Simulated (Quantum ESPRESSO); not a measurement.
# BaTiO3 (Pm-3m): zone-centre phonons

Aim: the zone-centre modes of BaTiO3 (Pm-3m).

Method: DFT LDA, scalar-relativistic, plane waves, GBRV ultrasoft pseudopotentials, in Quantum ESPRESSO 7.5.

## Step 1: Starting point

Symmetry: Pm-3m, No. 221, cubic system. Conventional cell: a = 4.006 Å, b = 4.006 Å, c = 4.006 Å, α = 90.00°, β = 90.00°, γ = 90.00°. Ba has 12 O at 2.83 Å nearest. Nearest to Ti lie 6 O at 2.00 Å. Nearest to O lie 2 Ti at 2.00 Å and 4 Ba at 2.83 Å. Farther neighbours and most contacts between anions are not listed.

## Step 2: A probe with smearing

A cheap run with smearing and empty bands tells whether the crystal has a gap, which decides between fixed occupations and smearing later on.

probe.in reads:

```
 &control
    calculation='scf',
    prefix='x',
    outdir='./tmp',
    pseudo_dir='./pseudo',
    tprnfor=.true.,
    tstress=.true.,
    verbosity='high',
 /
 &system
    ibrav=0,
    nat=5,
    ntyp=3,
    ecutwfc=55.0,
    ecutrho=440.0,
    occupations='smearing',
    smearing='gaussian',
    degauss=0.01,
 /
 &electrons
    conv_thr=1.0d-07,
    mixing_beta=0.7,
    electron_maxstep=100,
 /
ATOMIC_SPECIES
 Ba    137.3270  Ba.upf
 Ti     47.8670  Ti.upf
 O      15.9990  O.upf
CELL_PARAMETERS angstrom
     4.006000000    0.000000000    0.000000000
     0.000000000    4.006000000    0.000000000
     0.000000000    0.000000000    4.006000000
ATOMIC_POSITIONS crystal
 Ba     0.500000000   0.500000000   0.500000000
 Ti     0.000000000   0.000000000   0.000000000
 O      0.500000000   0.000000000   0.000000000
 O      0.000000000   0.500000000   0.000000000
 O      0.000000000   0.000000000   0.500000000
K_POINTS automatic
 4 4 4 0 0 0
```

Command:

```
$ OMP_NUM_THREADS=1 mpirun -n 4 pw.x -nk 4 -in probe.in > probe.out
```

The log of the run:

```text
[banners, grids, parts of the stress and lines that vanish by symmetry left out]
Program PWSCF v.7.5
     Message from routine setup:
     using ibrav=0 with symmetry is DISCOURAGED, use correct ibrav instead
[...]
kinetic-energy cutoff     =      55.0000  Ry
     charge density cutoff     =     440.0000  Ry
     scf convergence threshold =      1.0E-07
[...]
Exchange-correlation= SLA  PZ   NOGX NOGC
                           (   1   1   0   0   0   0   0)
[...]
48 Sym. Ops., with inversion, found
[...]
(     0          1          0      )
                  (     0          0          1      )
[...]
(  0.0000000  1.0000000  0.0000000 )
                  (  0.0000000  0.0000000  1.0000000 )
[...]
(     0         -1          0      )
                  (     0          0          1      )
[...]
( -1.0000000  0.0000000  0.0000000 )
                  (  0.0000000  1.0000000  0.0000000 )
[...]
number of k points=    10  Gaussian smearing, width (Ry)=  0.0100
[...]
End of self-consistent calculation
[...]
the Fermi energy is    10.9300 ev
!    total energy              =    -287.20388076 Ry
[...]
convergence has been achieved in  11 iterations
[...]
atom    1 type  1   force =     0.00000000    0.00000000    0.00000000
     atom    2 type  2   force =     0.00000000    0.00000000    0.00000000
     atom    3 type  3   force =     0.00000000    0.00000000    0.00000000
     atom    4 type  3   force =     0.00000000    0.00000000    0.00000000
     atom    5 type  3   force =     0.00000000    0.00000000    0.00000000
[...]
Total force =     0.000000     Total SCF correction =     0.000000
[...]
total   stress  (Ry/bohr**3)                   (kbar)     P=      -81.48
[...]
XML data file, charge density, pseudopotentials, collected wavefunctions

   JOB DONE.
```

Elapsed: 10 s, on 4 MPI ranks of Arm Neoverse V1, shared host.

This step gave:

| Property | Result |
| --- | --- |
| volume per atom | 12.86 Å³ |
| pressure | -8.148 GPa |
| gap on the k-mesh | 1.688 eV |

A gap of 1.7 eV opens on this mesh, so the crystal is taken as an insulator; the start stands at -8.1 GPa.

## Step 3: Relaxing the cell and atoms

The relaxation runs at a cutoff a fifth above that of the response, since stress converges more slowly with the basis than frequencies do. Forces and stress are brought to rest with tight thresholds.

relax.in reads:

```
 &control
    calculation='vc-relax',
    prefix='x',
    outdir='./tmp',
    pseudo_dir='./pseudo',
    tprnfor=.true.,
    tstress=.true.,
    forc_conv_thr=2.0d-05,
    etot_conv_thr=1.0d-07,
    nstep=40,
 /
 &system
    ibrav=0,
    nat=5,
    ntyp=3,
    ecutwfc=66,
    ecutrho=528.0,
    occupations='fixed',
    nbnd=22,
 /
 &electrons
    conv_thr=1.0d-11,
    mixing_beta=0.7,
    electron_maxstep=100,
 /
 &ions
 /
 &cell
    press_conv_thr=0.2,
 /
ATOMIC_SPECIES
 Ba    137.3270  Ba.upf
 Ti     47.8670  Ti.upf
 O      15.9990  O.upf
CELL_PARAMETERS angstrom
     4.006000000    0.000000000    0.000000000
     0.000000000    4.006000000    0.000000000
     0.000000000    0.000000000    4.006000000
ATOMIC_POSITIONS crystal
 Ba     0.500000000   0.500000000   0.500000000
 Ti     0.000000000   0.000000000   0.000000000
 O      0.500000000   0.000000000   0.000000000
 O      0.000000000   0.500000000   0.000000000
 O      0.000000000   0.000000000   0.500000000
K_POINTS automatic
 6 6 6 0 0 0
```

Command:

```
$ OMP_NUM_THREADS=1 mpirun -n 4 pw.x -nk 4 -in relax.in > relax.out
```

The log of the run:

```text
[banners, grids, parts of the stress and lines that vanish by symmetry left out]
[banner, memory and clock lines left out]
Program PWSCF v.7.5

[...]
kinetic-energy cutoff     =      66.0000  Ry
     charge density cutoff     =     528.0000  Ry
     scf convergence threshold =      1.0E-11
[...]
energy convergence thresh.=      1.0E-07
     force convergence thresh. =      2.0E-05
     press convergence thresh. =      2.0E-01
     Exchange-correlation= SLA  PZ   NOGX NOGC
                           (   1   1   0   0   0   0   0)
[...]
48 Sym. Ops., with inversion, found
[...]
number of k points=    20
[...]
End of self-consistent calculation
[...]
highest occupied, lowest unoccupied level (ev):     9.9737   11.6789
!    total energy              =    -287.20577103 Ry
[...]
convergence has been achieved in  29 iterations
[...]
atom    1 type  1   force =     0.00000000    0.00000000    0.00000000
     atom    2 type  2   force =     0.00000000    0.00000000    0.00000000
     atom    3 type  3   force =     0.00000000    0.00000000    0.00000000
     atom    4 type  3   force =     0.00000000    0.00000000    0.00000000
     atom    5 type  3   force =     0.00000000    0.00000000    0.00000000
     Total force =     0.000000     Total SCF correction =     0.000000
[...]
total   stress  (Ry/bohr**3)                   (kbar)     P=      -80.57
[...]
number of bfgs steps    =   0
[...]
CELL_PARAMETERS (angstrom)
[...]
ATOMIC_POSITIONS (crystal)
Ba               0.5000000000        0.5000000000        0.5000000000
Ti               0.0000000000        0.0000000000        0.0000000000
O                0.5000000000        0.0000000000        0.0000000000
O                0.0000000000        0.5000000000        0.0000000000
[...]
New effective cutoffs (rho, wfc):  542.43   67.84
[...]
End of self-consistent calculation
[...]
highest occupied, lowest unoccupied level (ev):    10.5763   12.3620
!    total energy              =    -287.21121478 Ry
[...]
convergence has been achieved in   9 iterations
[...]
atom    1 type  1   force =     0.00000000    0.00000000    0.00000000
     atom    2 type  2   force =     0.00000000    0.00000000    0.00000000
     atom    3 type  3   force =     0.00000000    0.00000000    0.00000000
     atom    4 type  3   force =     0.00000000    0.00000000    0.00000000
     atom    5 type  3   force =     0.00000000    0.00000000    0.00000000
     Total force =     0.000000     Total SCF correction =     0.000000
[...]
total   stress  (Ry/bohr**3)                   (kbar)     P=       -8.42
[...]
number of bfgs steps    =   1
[...]
CELL_PARAMETERS (angstrom)
[...]
ATOMIC_POSITIONS (crystal)
[...]
New effective cutoffs (rho, wfc):  544.14   68.06
[...]
End of self-consistent calculation
[...]
highest occupied, lowest unoccupied level (ev):    10.6465   12.4414
!    total energy              =    -287.21126357 Ry
[...]
convergence has been achieved in   8 iterations
[...]
atom    1 type  1   force =     0.00000000    0.00000000    0.00000000
     atom    2 type  2   force =     0.00000000    0.00000000    0.00000000
     atom    3 type  3   force =     0.00000000    0.00000000    0.00000000
     atom    4 type  3   force =     0.00000000    0.00000000    0.00000000
[...]
Total force =     0.000000     Total SCF correction =     0.000000
[...]
total   stress  (Ry/bohr**3)                   (kbar)     P=        0.71
[...]
number of bfgs steps    =   2
[...]
CELL_PARAMETERS (angstrom)
[...]
ATOMIC_POSITIONS (crystal)
[...]
New effective cutoffs (rho, wfc):  544.01   68.04
[...]
End of self-consistent calculation
[...]
highest occupied, lowest unoccupied level (ev):    10.6411   12.4352
!    total energy              =    -287.21126394 Ry
[...]
convergence has been achieved in   7 iterations
[...]
Total force =     0.000000     Total SCF correction =     0.000000
[...]
total   stress  (Ry/bohr**3)                   (kbar)     P=       -0.01
[...]
number of bfgs steps    =   3
[...]
small trust_radius: resetting bfgs history
[...]
CELL_PARAMETERS (angstrom)
[...]
ATOMIC_POSITIONS (crystal)
[...]
New effective cutoffs (rho, wfc):  544.01   68.04
[...]
End of self-consistent calculation
[...]
highest occupied, lowest unoccupied level (ev):    10.6411   12.4352
!    total energy              =    -287.21126394 Ry
[...]
convergence has been achieved in   4 iterations
[...]
atom    3 type  3   force =     0.00000000    0.00000000    0.00000000
     atom    4 type  3   force =     0.00000000    0.00000000    0.00000000
     atom    5 type  3   force =     0.00000000    0.00000000    0.00000000
     Total force =     0.000000     Total SCF correction =     0.000000
[...]
total   stress  (Ry/bohr**3)                   (kbar)     P=       -0.00
[...]
bfgs converged in   5 scf cycles and   4 bfgs steps
[...]
End of BFGS Geometry Optimization
     Final enthalpy           =    -287.2112639355 Ry
     File ./tmp/x.bfgs deleted, as requested
[...]
CELL_PARAMETERS (angstrom)
[...]
ATOMIC_POSITIONS (crystal)
[...]
O                0.0000000000        0.5000000000        0.0000000000
O                0.0000000000        0.0000000000        0.5000000000
[...]
Final scf calculation at the relaxed structure.
[...]
kinetic-energy cutoff     =      66.0000  Ry
     charge density cutoff     =     528.0000  Ry
     scf convergence threshold =      1.0E-13
[...]
press convergence thresh. =      2.0E-01
     Exchange-correlation= SLA  PZ   NOGX NOGC
                           (   1   1   0   0   0   0   0)
[...]
48 Sym. Ops., with inversion, found
[...]
number of k points=    20
[...]
End of self-consistent calculation
[...]
highest occupied, lowest unoccupied level (ev):    10.6411   12.4352
!    total energy              =    -287.21122148 Ry
[...]
convergence has been achieved in  16 iterations
[...]
atom    1 type  1   force =     0.00000000    0.00000000    0.00000000
     atom    2 type  2   force =     0.00000000    0.00000000    0.00000000
     atom    3 type  3   force =     0.00000000    0.00000000    0.00000000
     atom    4 type  3   force =     0.00000000    0.00000000    0.00000000
     atom    5 type  3   force =     0.00000000    0.00000000    0.00000000
     Total force =     0.000000     Total SCF correction =     0.000000
[...]
total   stress  (Ry/bohr**3)                   (kbar)     P=        0.05
[...]
XML data file, charge density, pseudopotentials, collected wavefunctions
```

It took 98 s on 4 MPI ranks.

Relaxation path:

```
step  energy less that of the first step (eV)  largest force (eV/Å)  pressure (GPa)  volume (Å³)
   1                                   0.0000                0.0000           -8.06        64.29
   2                                  -0.0741                0.0000           -0.84        61.68
   3                                  -0.0747                0.0000            0.07        61.39
   4                                  -0.0747                0.0000            0.00        61.42
   5                                  -0.0747                0.0000            0.00        61.42
   6                                  -0.0742                0.0000            0.01        61.42
```

```
conventional cell, symmetrised  before  after  change
                         a (Å)   4.006  3.945  -1.5 %
                         b (Å)   4.006  3.945  -1.5 %
                         c (Å)   4.006  3.945  -1.5 %
              volume (Å³/atom)   12.86  12.28  -4.5 %
```

The relaxed structure:

```xyz
5
Lattice="3.9454 0.0000 0.0000 0.0000 3.9454 0.0000 0.0000 0.0000 3.9454" Properties=species:S:1:pos:R:3 pbc="T T T"
Ba    1.9727    1.9727    1.9727
Ti    0.0000    0.0000    0.0000
O     1.9727    0.0000    0.0000
O     0.0000    1.9727    0.0000
O     0.0000    0.0000    1.9727
```

The last row of the table of steps is pw.x's closing run on a basis chosen anew for the final cell, so its energy can jump.

Read from the output:

```yaml
volume_per_atom: 12.28 Å³
pressure: 0.005 GPa
gap_on_the_k_mesh: 1.794 eV
```

The volume changes by -4.5 % from the cell with which this run began.

## Step 4: Self-consistent run for the response

The response is built on this ground state, so it is converged far tighter than an energy would need. With a gap, occupations are fixed, which also allows the response to an electric field.

scf.in reads:

```
 &control
    calculation='scf',
    prefix='x',
    outdir='./tmp',
    pseudo_dir='./pseudo',
    tprnfor=.true.,
    tstress=.true.,
 /
 &system
    ibrav=0,
    nat=5,
    ntyp=3,
    ecutwfc=55.0,
    ecutrho=440.0,
    occupations='fixed',
    nbnd=22,
 /
 &electrons
    conv_thr=1.0d-12,
    mixing_beta=0.7,
    electron_maxstep=100,
 /
ATOMIC_SPECIES
 Ba    137.3270  Ba.upf
 Ti     47.8670  Ti.upf
 O      15.9990  O.upf
CELL_PARAMETERS angstrom
     3.945420277    0.000000000    0.000000000
     0.000000000    3.945420277    0.000000000
     0.000000000    0.000000000    3.945420277
ATOMIC_POSITIONS crystal
 Ba     0.500000000   0.500000000   0.500000000
 Ti     0.000000000   0.000000000   0.000000000
 O      0.500000000   0.000000000   0.000000000
 O      0.000000000   0.500000000   0.000000000
 O      0.000000000   0.000000000   0.500000000
K_POINTS automatic
 8 8 8 0 0 0
```

Command:

```
$ OMP_NUM_THREADS=1 mpirun -n 4 pw.x -nk 4 -in scf.in > scf.out
```

The log of the run:

```text
[banners, grids, parts of the stress and lines that vanish by symmetry left out]
[banner, memory and clock lines left out]
Program PWSCF v.7.5

[...]
kinetic-energy cutoff     =      55.0000  Ry
     charge density cutoff     =     440.0000  Ry
     scf convergence threshold =      1.0E-12
[...]
Exchange-correlation= SLA  PZ   NOGX NOGC
                           (   1   1   0   0   0   0   0)
[...]
48 Sym. Ops., with inversion, found
[...]
number of k points=    35
[...]
End of self-consistent calculation
[...]
highest occupied, lowest unoccupied level (ev):    10.6410   12.4362
!    total energy              =    -287.21056646 Ry
[...]
convergence has been achieved in  18 iterations
[...]
atom    1 type  1   force =     0.00000000    0.00000000    0.00000000
     atom    2 type  2   force =     0.00000000    0.00000000    0.00000000
     atom    3 type  3   force =     0.00000000    0.00000000    0.00000000
     atom    4 type  3   force =     0.00000000    0.00000000    0.00000000
     atom    5 type  3   force =     0.00000000    0.00000000    0.00000000
     Total force =     0.000000     Total SCF correction =     0.000000
[...]
total   stress  (Ry/bohr**3)                   (kbar)     P=       -1.39
[...]
XML data file, charge density, pseudopotentials, collected wavefunctions
```

Wall time 25 s (4 MPI ranks).

Read from the output:

```
pressure          : -0.1390 GPa
gap on the k-mesh : 1.795 eV
```

The cell stands at -0.14 GPa, close enough for phonons.

(Continued in part 2 of 4.)

[Host names and launcher messages were left out of these logs when they were recorded.]

[Logs are printed without paths, hosts, clocks, repeated set-up lines and the standing remarks that a program may print on its own settings, such as how far it seeks lower states.]

[Hosts, paths, dates, database ids (printed as entryN), source tags and the programs' standing remarks are cut or masked in the printed files.]
